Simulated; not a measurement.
# Y2NO2 MXene sheet: electron–phonon coupling and resistivity

The plan: relax Y2NO2 MXene sheet, check its phonons, and, if the lattice is stable, compute its Eliashberg function and ρ(T).

Calculated with an electronic-structure code; DFT PBEsol, scalar-relativistic, plane waves, PAW.

This is a report of a sequence of runs, with most program output left out.

## 1. Set-up

The cell holds 5 atoms: 2 O, 2 Y and 1 N. Its edges and angles: a = 3.600 Å, b = 3.600 Å, c = 17.400 Å, α = 90.0°, β = 90.0°, γ = 120.0°. Vacuum lies along c.

## 2. Rough relaxation

Large forces or a large pressure at the start call for a first relaxation with loose thresholds.

Contents of input.yaml:

```yaml
crystal:
  lattice:
    - [3.6, 0.0, 0.0]
    - [-1.8, 3.11769, 0.0]
    - [0.0, 0.0, 17.4]
  atoms:
    - { symbol: O, position: [0.0, 0.0, 0.37356322] }
    - { symbol: "Y", position: [0.33333333, 0.66666667, 0.43390805] }
    - { symbol: "N", position: [0.66666667, 0.33333333, 0.5] }
    - { symbol: "Y", position: [0.0, 0.0, 0.56609195] }
    - { symbol: O, position: [0.33333333, 0.66666667, 0.62643678] }
  periodic: [true, true, false]
kpoints:
  mp_grid: { grid: [6, 6, 1] }
hamiltonian:
  xc: pbesol
scf:
  occupations: { method: gaussian, width: 0.1 }
output:
  forces: true
  stress: true
  eigenvalues: true
relax:
  adjacent_minimum: "off"
  f_tol: 0.05
  max_steps: 80
  cell: { stress_2d_tol: 0.02 }
```

On the command line:

```console
$ dft run input.yaml --threads 4 --pin off --max-ram 16384MiB --backend cpu --events-out ev --progress --plain --runs-dir out
```

Wall time 14 s (4 threads of Arm Neoverse V1, shared host); peak memory 0.68 GiB; 52 s of CPU time.

This run has no spin polarisation although its electron count is odd.

Relaxation path:

```tsv
step	energy less that of the first step (eV)	largest force component (eV/Å)	volume (Å³)
1	0.0000	5.3211	365.89
2	-1.4770	1.4680	364.99
3	-1.7382	0.2084	344.22
4	-1.7444	0.0608	347.49
5	-1.7450	0.0253	347.68
6*	-1.7368	0.0252	347.68
7	-1.7372	0.0004	347.21
8*	-1.7369	0.0005	347.21
```

Relaxation steps marked * repeat the geometry before them on a plane-wave basis chosen anew for their cell, so energy and pressure can jump there.

The run keeps the 12 symmetry operations that it works with, so distortions that break them were not tested.

```tsv
cell as run	before	after	change
a (Å)	3.600	3.507	-2.6 %
b (Å)	3.600	3.507	-2.6 %
```

The atoms that moved most (Å, along periodic axes as changes of fractional coordinates times the final cell, across vacuum about the mean position):

```tsv
atom	dx	dy	dz	length
Y2	0.000	0.000	-0.358	0.358
Y4	0.000	0.000	0.358	0.358
O5	0.000	0.000	0.072	0.072
O1	0.000	0.000	-0.072	0.072
```

The relaxed structure:

```xyz
5
Lattice="3.5069 0.0000 0.0000 -1.7535 3.0371 0.0000 0.0000 0.0000 32.6000" Properties=species:S:1:pos:R:3
O     0.0000    0.0000    6.4283
Y     0.0000    2.0247    7.1923
N     1.7535    1.0124    8.7000
Y     0.0000    0.0000   10.2077
O     0.0000    2.0247   10.9717
```

This step gave:

```
metallic on mesh  : yes
gap on the k-mesh : 0 eV
```

The relaxation ends with a largest force component of 4.7e-4 eV/Å.

## 3. Relaxation

Lattice constant and positions set the bands and the force constants, so the cell is relaxed first.

Contents of input.yaml:

```yaml
crystal:
  lattice:
    - [3.5069069057, 0.0, 0.0]
    - [-1.7534534529, 3.0370704691, 0.0]
    - [0.0, 0.0, 32.599999888]
  atoms:
    - { symbol: O, position: [0.0, 0.0, 0.1971869828] }
    - { symbol: "Y", position: [0.3333333333, 0.6666666667, 0.2206225842] }
    - { symbol: "N", position: [0.6666666667, 0.3333333333, 0.2668711666] }
    - { symbol: "Y", position: [0.0, 0.0, 0.3131197489] }
    - { symbol: O, position: [0.3333333333, 0.6666666667, 0.3365553503] }
  periodic: [true, true, false]
kpoints:
  mp_grid: { grid: [9, 9, 1] }
hamiltonian:
  xc: pbesol
scf:
  occupations: { method: gaussian, width: 0.1 }
output:
  forces: true
  stress: true
  eigenvalues: true
relax:
  adjacent_minimum: "off"
  f_tol: 0.005
  max_steps: 80
  cell: { stress_2d_tol: 0.02 }
```

The job ended after 16 s (4 threads; peak memory 0.71 GiB).

Step by step:

```tsv
step	energy less that of the first step (eV)	largest force component (eV/Å)	volume (Å³)
1	0.0000	0.0327	347.21
2	0.0003	0.0155	347.98
3	0.0001	0.0084	347.69
4	0.0001	0.0088	347.73
5	0.0001	0.0002	347.69
6	-0.0002	0.0002	347.69
```

The log counts 1 steps on a newly chosen plane-wave basis, not all of them marked here; energy and pressure can jump at such steps.

```tsv
cell as run	before	after	change
a (Å)	3.507	3.509	+0.1 %
b (Å)	3.507	3.509	+0.1 %
```

Final coordinates:

```xyz
5
Lattice="3.5093 0.0000 0.0000 -1.7546 3.0391 0.0000 0.0000 0.0000 32.6000" Properties=species:S:1:pos:R:3
O     0.0000    0.0000    6.4335
Y     0.0000    2.0261    7.1922
N     1.7546    1.0130    8.7000
Y     0.0000    0.0000   10.2078
O     0.0000    2.0261   10.9665
```

## 4. Tight relaxation

Residual forces and stress shift phonon frequencies, so the cell is relaxed again, with tight thresholds and the mesh and smearing of this input.

Contents of input.yaml:

```yaml
crystal:
  lattice:
    - [3.5092997616, 0.0, 0.0]
    - [-1.7546498808, 3.039142743, 0.0]
    - [0.0, 0.0, 32.599999888]
  atoms:
    - { symbol: O, position: [0.0, 0.0, 0.1973466822] }
    - { symbol: "Y", position: [0.3333333333, 0.6666666667, 0.2206188274] }
    - { symbol: "N", position: [0.6666666667, 0.3333333333, 0.2668711666] }
    - { symbol: "Y", position: [0.0, 0.0, 0.3131235057] }
    - { symbol: O, position: [0.3333333333, 0.6666666667, 0.3363956509] }
  periodic: [true, true, false]
kpoints:
  mp_grid: { grid: [9, 9, 1] }
hamiltonian:
  xc: pbesol
scf:
  occupations: { method: methfessel_paxton, width: 0.2 }
output:
  forces: true
  stress: true
  eigenvalues: true
relax:
  adjacent_minimum: "off"
  f_tol: 0.001
  max_steps: 60
  cell: { stress_2d_tol: 0.002 }
```

The job ended after 12 s (4 threads; peak memory 0.71 GiB).

Little changed from the start: no atom moved by 0.005 Å and no cell edge by 0.1 %.

## 5. Phonons by linear response: q 2×2×1, k 6×6×1

Before any scattering is computed, the phonons show whether the structure is a minimum.

Contents of input.yaml:

```yaml
crystal:
  lattice:
    - [3.5093495386, 0.0, 0.0]
    - [-1.7546747693, 3.0391858512, 0.0]
    - [0.0, 0.0, 32.599999888]
  atoms:
    - { symbol: O, position: [0.0, 0.0, 0.19732837] }
    - { symbol: "Y", position: [0.3333333333, 0.6666666667, 0.2205710965] }
    - { symbol: "N", position: [0.6666666667, 0.3333333333, 0.2668711666] }
    - { symbol: "Y", position: [0.0, 0.0, 0.3131712366] }
    - { symbol: O, position: [0.3333333333, 0.6666666667, 0.3364139631] }
  periodic: [true, true, false]
kpoints:
  mp_grid: { grid: [6, 6, 1] }
hamiltonian:
  xc: pbesol
scf:
  occupations: { method: methfessel_paxton, width: 0.2 }
output:
  eigenvalues: true
phonons:
  method: dfpt
  qmesh: [2, 2, 1]
  temperatures: { t_max: 1000, t_step: 50 }
  qpath:
    path:
      - [0.0, 0.0, 0.0]
      - [0.5, 0.0, 0.0]
      - [0.33333333, 0.33333333, 0.0]
      - [0.0, 0.0, 0.0]
    npoints: 10
```

It took 2.1 min on 4 threads; peak memory 1.1 GiB.

Numbers from this step:

- zero point energy: 0.2703 eV/cell
- share of imaginary modes in the plain interpolation between solved wavevectors: 0
- highest frequency, solved or plainly interpolated: 542.4 cm⁻¹

Solved on the 2×2×1 mesh alone; all other wavevectors are interpolated. The phonon branches at the labelled points (cm⁻¹):

```tsv
point	branch 1	branch 2	branch 3	branch 4	branch 12	branch 13	branch 14	branch 15
Γ	0	0	0	88	418	444	444	452
halfway	58	96	117	119	422	431	468	485
M	111	124	125	144	420	422	497	542
halfway	111	119	149	158	436	443	488	524
K	117	117	160	160	466	471	471	492
halfway	67	112	118	139	433	434	476	484
Γ	0	0	0	88	418	444	444	452
```

Among the solved wavevectors the lowest mode, translations apart, is 88.3 cm⁻¹, so these are real on this k mesh.

## 6. Coupling and resistivity: q 2×2×1, k 6×6×1, scattering 8×8×1

The cheapest meshes give a first estimate and the cost of a run.

Changes to input.yaml since step 5:

```diff
@@ -31 +31,6 @@
     npoints: 10
+  electrical_resistivity:
+    mesh: [8, 8, 1]
+    temperatures: [20.0, 50.0, 77.0, 100.0, 150.0, 200.0, 300.0, 400.0, 600.0, 800.0]
+  superconductivity: { mesh: [8, 8, 1], eliashberg_equations: false }
+  electron_occupations: "off"
```

Elapsed: 2 min, on 4 threads; peak memory 1.9 GiB; 7.2 min of CPU time.

Numbers from this step:

| Property | Result |
| --- | --- |
| zero point energy | 0.2702 eV/cell |
| cell height | 32.6 Å |
| sheet resistance 300K | 682.3 Ω/square, mean in the plane |
| resistivity at 300 K | 222.4 μΩ cm, mean of the axes, of the whole cell with its vacuum |
| coupling constant λ | 0.2698 |
| density of states at the Fermi level | 1.918 states/eV a spin and cell |
| log mean phonon energy ħω_log | 27.15 meV |
| transport coupling constant λ_tr | 0.2825, 0.2825, 0 (xx, yy, zz) |
| Drude plasma energy | 1.18, 1.18, 0 eV (xx, yy, zz), of the whole cell with its vacuum |
| second-moment phonon energy ħω₂ | 35.73 meV |

Solved on the 2×2×1 mesh alone; all other wavevectors are interpolated. Phonon branches along the path, in cm⁻¹:

(Unchanged from step 5.)

The Eliashberg function α²F has structure finer than the step of the table below, so its rows give means over 2.5 meV, whole bins alone (the curve runs from 0.263 to 67.0 meV). Peaks (meV: height): α²F 22.85: 0.308, 37.56: 1.35, 42.29: 0.262, 52.80: 0.229; α²F tr 22.85: 0.425, 37.56: 1.32, 42.29: 0.200, 46.49: 0.184.

Eliashberg function α²F against phonon energy; means over each step:

```tsv
phonon energy (meV)	α²F	α²F tr
2.5	0.00167	5.0e-4
5.0	0.00544	0.00257
7.5	0.0101	0.00702
10.0	0.0172	0.0161
12.5	0.0348	0.0378
15.0	0.0475	0.0502
17.5	0.0551	0.0466
20.0	0.0600	0.0841
22.5	0.149	0.198
25.0	0.00845	0.0140
27.5	0	0
30.0	0	0
32.5	0	0
35.0	0	0
37.5	0.609	0.645
40.0	4.7e-5	3.5e-5
42.5	0.0852	0.0785
45.0	0.0431	0.0660
47.5	0.0826	0.0904
50.0	0.0426	0.0271
52.5	0.137	0.0952
55.0	0.0862	0.0974
57.5	0.0799	0.0443
60.0	0.107	0.118
62.5	0.0397	0.0488
65.0	0.0241	0.0377
```

Of the whole cell with its vacuum, so only the sheet resistance is a property of the layer; the means are those of the plane. Resistivity, by row:

```tsv
T (K)	ρ_xx (μΩ cm)	ρ_yy	ρ_zz	ρ by Ziman's lowest order, mean	ρ by relaxation times, mean	within 2 % of the coarser mesh
20	0.1467	0.1467	-	0.2759	0.3292	no
50	4.354	4.354	-	6.14	5.435	no
77	15.47	15.47	-	19.27	16.73	no
100	30.12	30.12	-	35.45	30.85	no
150	73.17	73.17	-	80.45	71.99	no
200	122.6	122.6	-	130.7	119.8	no
300	222.4	222.4	-	233.1	217.1	no
400	320.8	320.8	-	338.2	313.6	no
600	527.4	527.4	-	581	517.2	no
800	760.2	760.2	-	891.2	747.1	no
```

The cell's resistivity over its height. The sheet resistance, along x by temperature:

```tsv
temperature (K)	sheet resistance, along x (Ω/square)
20	0.450
50	13.3
77	47.5
100	92.4
150	224
200	376
300	682
400	984
600	1618
800	2332
```

Some points of the scattering mesh along the symmetry lines, up to three branches each (those of largest λ), at most 39 rows; the frequencies are those of the scattering step, which can differ from the solved and plainly interpolated ones; single rows converge slowly. Mode couplings:

```tsv
q1	q2	q3	branch	ħω (meV)	λ_q	half width (meV)
0.25	0	0	1	7.15	0.0426	0.0131
0.25	0	0	5	20.73	0.0385	0.0998
0.25	0	0	8	37.84	0.122	1.06
0.375	0	0	1	11.44	0.0442	0.0349
0.375	0	0	5	22.97	0.0419	0.133
0.375	0	0	7	37.11	0.0295	0.245
0.375	0.25	0	3	19.74	0.0344	0.0809
0.375	0.25	0	4	19.95	0.0173	0.0415
0.375	0.25	0	5	22.21	0.0194	0.0578
0.25	0.25	0	5	21.58	0.0278	0.0781
0.25	0.25	0	7	37.77	0.039	0.335
0.25	0.25	0	13	55.56	0.0297	0.553
```

The Eliashberg function α²F has structure finer than the step of the table below, so its rows give means over 2 meV, whole bins alone (the curve runs from 0.263 to 67.0 meV). Peaks (meV: height): α²F 22.9: 0.308, 37.6: 1.35, 42.3: 0.262, 52.8: 0.229; O 37.6: 0.142, 42.3: 0.115, 52.8: 0.190, 60.2: 0.131; Y 14.4: 0.0564, 17.6: 0.0908, 22.9: 0.244, 37.6: 0.123; N 37.6: 1.09.

Table of Eliashberg function α²F by phonon energy; means over each step:

```tsv
phonon energy (meV)	α²F	O	Y	N
2	9.5e-4	1.4e-4	7.9e-4	4.8e-5
4	0.00391	5.1e-4	0.00318	2.0e-4
6	0.00720	9.3e-4	0.00598	3.3e-4
8	0.0111	0.00134	0.00934	4.0e-4
10	0.0168	0.00180	0.0146	4.9e-4
12	0.0310	0.00321	0.0272	5.9e-4
14	0.0491	0.00576	0.0427	6.3e-4
16	0.0373	0.00490	0.0320	3.9e-4
18	0.0653	0.00940	0.0554	5.0e-4
20	0.0615	0.00911	0.0513	0.00114
22	0.145	0.0258	0.115	0.00369
24	0.0571	0.0100	0.0455	0.00157
26	0	0	0	0
28	0	0	0	0
30	0	0	0	0
32	0	0	0	0
34	0	0	0	0
36	0.0966	0.0110	0.00961	0.0760
38	0.665	0.0694	0.0606	0.535
40	0	0	0	0
42	0.0872	0.0378	0.0173	0.0321
44	0.0351	0.0134	0.00732	0.0144
46	0.0808	0.0454	0.00746	0.0280
48	0.0672	0.0418	0.00618	0.0193
50	0.0411	0.0255	0.00348	0.0121
52	0.124	0.101	0.0150	0.00885
54	0.110	0.0940	0.0119	0.00381
56	0.0809	0.0652	0.00662	0.00900
58	0.0792	0.0685	0.00604	0.00462
60	0.113	0.102	0.00491	0.00582
62	0.0489	0.0420	0.00169	0.00522
64	0.0277	0.0229	7.2e-4	0.00419
```

λ by element:

```tsv
share in the modes' patterns	λ
O	0.0757
Y	0.1139
N	0.08021
```

λ by pair of elements:

```tsv
motions of the sites of	λ
O-O	0.1012
O-Y	-0.1329
O-N	0.02822
Y-Y	0.2407
Y-N	-0.134
N-N	0.1665
```

Largest shares of lambda; single rows converge slowly. Strongest modes:

```tsv
q1	q2	q3	star	branch	ħω (meV)	λ_q	half width (meV)
0.125	0.25	0	12	8	37.79	0.07025	0.6043
0	0.125	0	6	8	37.49	0.1259	1.066
0	0.25	0	6	8	37.84	0.1224	1.056
0.125	0.125	0	6	8	38.04	0.1013	0.8834
0.125	0.375	0	12	5	22.81	0.04919	0.1543
0.125	0.375	0	12	7	37.15	0.04292	0.357
0.125	0.25	0	12	1	9.797	0.02599	0.01503
0	0.125	0	6	1	3.054	0.05179	0.002912
```

300 K. Table of cumulative share of the conductivity, along x by mean free path:

```tsv
mean free path (nm)	cumulative share of the conductivity, along x
0.562	0.00293
0.631	0.00323
0.708	0.00361
0.794	0.00377
0.891	0.00398
1	0.0046
1.12	0.00513
1.26	0.00609
1.41	0.00815
1.58	0.0132
1.78	0.0284
2.00	0.0628
2.24	0.145
2.51	0.297
2.82	0.346
3.16	0.363
3.55	0.407
3.98	0.547
4.47	0.843
5.01	0.999
```

Resistivity by mesh:

```tsv
mesh	T (K)	mean rho (μΩ cm)
8x8x1	20	0.1467
8x8x1	300	222.4
8x8x1	800	760.2
4x4x1	20	0.2074
4x4x1	300	327.1
4x4x1	800	1090
```

Harmonic. Thermo, by row:

```tsv
T (K)	F_vib (meV/atom)	S (J/mol-atom/K)	C_V (J/mol-atom/K)
0	54.05	0	0
50	53.77	1.764	3.67
100	51.77	6.072	9.26
150	47.42	10.74	13.9
200	40.67	15.22	17.17
250	31.71	19.3	19.33
300	20.74	22.96	20.76
350	7.97	26.24	21.72
400	-6.4	29.19	22.4
450	-22.23	31.86	22.89
500	-39.38	34.29	23.25
550	-57.73	36.52	23.53
600	-77.2	38.57	23.74
650	-97.69	40.48	23.91
700	-119.1	42.26	24.05
750	-141.5	43.92	24.16
800	-164.6	45.48	24.25
850	-188.6	46.95	24.32
900	-213.3	48.35	24.39
950	-238.7	49.67	24.44
1000	-264.8	50.92	24.49
```

The modes has structure finer than the step of the table below, so its rows give means over 20 cm⁻¹, whole bins alone (the curve runs from -10 to 568 cm⁻¹). Peaks (cm⁻¹: height): N 302.5: 0.115, 342.5: 0.0193; O 186.2: 0.0127, 302.5: 0.0129, 368.0: 0.0346, 426.1: 0.0714, 487.9: 0.0439; Y 117.2: 0.0773, 146.3: 0.0402, 182.6: 0.0611, 302.5: 0.0116, 342.5: 0.0109, 426.1: 0.00998.

Phonopy on the run's constants, 19x19x1 mesh, Gaussian sigma 4.1 cm⁻¹. Table of modes by wavenumber; means over each step; values in 1/cm⁻¹/cell:

```tsv
wavenumber (cm⁻¹)	N	O	Y
0	5.8e-5	1.4e-4	7.4e-4
20	2.4e-4	5.9e-4	0.00335
40	3.9e-4	0.00100	0.00604
60	4.3e-4	0.00128	0.00852
80	4.3e-4	0.00175	0.0135
100	4.8e-4	0.00399	0.0345
120	7.5e-4	0.00806	0.0603
140	2.3e-4	0.00491	0.0345
160	7.2e-4	0.00546	0.0326
180	0.00182	0.00927	0.0476
200	6.9e-4	0.00259	0.0130
220	0	4.2e-7	2.6e-6
240	0	0	0
260	0	0	0
280	0.00156	1.1e-4	1.3e-4
300	0.0742	0.00788	0.00737
320	0.00710	0.00103	9.7e-4
340	0.0135	0.0144	0.00740
360	0.0141	0.0243	0.00820
380	0.0129	0.0242	0.00397
400	0.00475	0.00997	0.00141
420	0.00353	0.0435	0.00608
440	0.00249	0.0446	0.00537
460	0.00270	0.0210	0.00178
480	0.00162	0.0312	0.00150
500	0.00217	0.0223	7.5e-4
520	0.00202	0.0109	2.8e-4
540	0.00114	0.00553	9.9e-5
```

By its own test the run is not converged in the mesh. λ = 0.270 and 682 Ω per square at 300 K. The run's own test puts 47 % between its two finest meshes on the component of the resistivity at 300 K that moves most, so it is not converged. By the run's own test λ moves by 16 % between its two finest scattering meshes.

## 7. Electron–phonon run: q 3×3×1, k 9×9×1, scattering 12×12×1

The next rung changes the q mesh, which sets the reach of the force constants and couplings; the k mesh of the density and its response; the scattering mesh, which samples the Fermi surface.

input.yaml, the sections that differ from step 6:

```yaml
kpoints:
  mp_grid: { grid: [9, 9, 1] }
phonons:
  method: dfpt
  qmesh: [3, 3, 1]
  temperatures: { t_max: 1000, t_step: 50 }
  qpath:
    path:
      - [0.0, 0.0, 0.0]
      - [0.5, 0.0, 0.0]
      - [0.33333333, 0.33333333, 0.0]
      - [0.0, 0.0, 0.0]
    npoints: 10
  electrical_resistivity:
    mesh: [12, 12, 1]
    temperatures: [20.0, 50.0, 77.0, 100.0, 150.0, 200.0, 300.0, 400.0, 600.0, 800.0]
  superconductivity: { mesh: [12, 12, 1] }
# crystal, hamiltonian, scf, output: as in step 6
```

It took 7.2 min on 4 threads; peak memory 5.2 GiB.

The run ended with an error.

The program's message: “electrical resistivity: the phonon self-energy gives or leaves a mode of imaginary frequency on the scattering mesh, on its own coarse k mesh or nearer the zone's centre than that mesh's first points: …”

The self-energy step leaves a mode imaginary somewhere between the solved wavevectors, and the run stops; that can be an artefact of the interpolation at long waves.

## 8. Results

- run: PBEsol, q 2×2×1, k 6×6×1, scattering 8×8×1
- coupling constant λ: 0.270
- log mean phonon energy ħω_log: 27.1 meV
- states at the Fermi level: 1.92 states/eV/spin/cell
- sheet resistance at 300 K: 682 Ω per square
- change between its two finest scattering meshes: λ 16 %, resistivity at 300 K 47 %
- time of that run: 2 min

In words: On the last rung that gave a resistivity at the base settings (q 2×2×1, k 6×6×1, scattering 8×8×1), Y2NO2 MXene sheet has λ = 0.27 and a phonon-limited sheet resistance of 682 Ω per square at 300 K. Twice the integral of α²F/ω over this curve gives λ = 0.27, half of it from below 37.6 meV. The coupling is weak (λ = 0.27), so phonons raise the electrons' mass at the Fermi surface by about 27 %, if this value holds on finer meshes. A finer rung stopped at an imaginary mode of its scattering step, so the stability of the lattice, and with it these numbers, is not settled. By the run's own test λ moves by 16 % between the two scattering meshes. Values of ρ(T) under 50 K rest on the softest modes, mostly interpolated ones, and are the least sure of the table. The high-temperature form ρ = 2π k_B T λ_tr/(ħ ε₀ ω_p²) gives 245 μΩ cm along x at 300 K, against 222 from the Boltzmann equation. Ziman's lowest order at 300 K, 233, lies between: the step down to it comes mostly from the finite phonon energies, and the full solution lies lower still, since it lets the current shift to the states that scatter least. By their share in the modes' patterns, Y atoms take 42 % of λ. The three lowest branches give 20 % of λ. By the run's own test, which takes the component that moves most, the resistivity at 300 K moves by 47 % between its two finest scattering meshes, so it is not converged. In the run quoted no mode is imaginary at the wavevectors of the 2×2×1 mesh; another run of the session found or stopped at an imaginary mode. Only scattering by harmonic phonons counts; impurities, grain boundaries and thermal expansion are left out. The resistivity belongs to the whole cell, vacuum included; the sheet resistance is the quantity that does not depend on the vacuum. The phonon runs are not spin-polarised. The c of the given cell is the typed one; the program laid its own vacuum and ran the layer in a cell 32.6 Å high. The structure was built by hand as an ordered model, and its stability against other phases was not tested.

[Logs are printed without paths, hosts, clocks, repeated set-up lines and the standing remarks that a program may print on its own settings, such as how far it seeks lower states.]

[Hosts, paths, dates, database ids (printed as entryN), source tags and the programs' standing remarks are cut or masked in the printed files.]
